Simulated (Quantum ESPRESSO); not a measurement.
# CaF2, fluorite: the electronic dielectric constant against change of volume

How does ε∞, from linear response (ph.x, fixed occupations, ions clamped), follow the change of volume?

Calculated with Quantum ESPRESSO 7.5, PBEsol, GBRV 1.5 ultrasoft potentials, cutoff 680 eV, Fermi–Dirac smearing 0.02 eV, k-mesh 9×9×9, no spin polarisation, no spin-orbit coupling.

Reference cell, relaxed at zero pressure with PBEsol (Fm-3m): a = 3.8320 Å, b = 3.8320 Å, c = 3.8320 Å, α = 60.00°, β = 60.00°, γ = 60.00°.

```csv
atom,x,y,z
Ca,0.0000,0.0000,0.0000
F,0.2500,0.2500,0.2500
F,0.7500,0.7500,0.7500
```

| change of volume (%) | V (Å³/atom) | ε∞ | gap (eV) |
| --- | --- | --- | --- |
| −6 | 12.467 | 2.357 | 7.609 |
| −4 | 12.733 | 2.343 | 7.481 |
| 0 | 13.263 | 2.315 | 7.239 |
| 2 | 13.528 | 2.302 | 7.124 |
| 4 | 13.794 | 2.290 | 7.013 |
| 6 | 14.059 | 2.278 | 6.907 |

**Question.** Give the ε∞ and the long-wavelength refractive index at x = -2, a row left out above (x is the first column).

Least squares with ε = e0 + e1 x + e2 x² gives e0 = 2.3151, e1 = −0.0066 and e2 = 6.905e-05. At x = -2 this is 2.329, so n = √ε = 1.526. The run itself gives 2.328, so the estimate misses by 0.001, a rounding's worth.

Along the table the mean ε∞ and the gap move the same way, so the smallest gap doesn't set the screening here. Semilocal functionals tend to give ε∞ too large, the k-mesh wasn't converged for it (a zone-centred mesh of this size overestimates it where the gap is small), and polar lattice vibrations add to the static constant, which isn't calculated here.

Measured cost of this study's runs, whether or not they are used above (Quantum ESPRESSO's pw.x, PBEsol, CaF2, 3 atoms, k-mesh 9×9×9, cutoff 680.3 eV), all on 4 MPI ranks of Arm Neoverse V1, shared host:

| run | runs | wall time |
| --- | --- | --- |
| cell relaxation | 1 | 15 s |
| relaxation of atoms, bands at fixed density and linear response | 7 | 35 to 57 s each |

[Logs are printed without paths, hosts, clocks, repeated set-up lines and the standing remarks that a program may print on its own settings, such as how far it seeks lower states.]
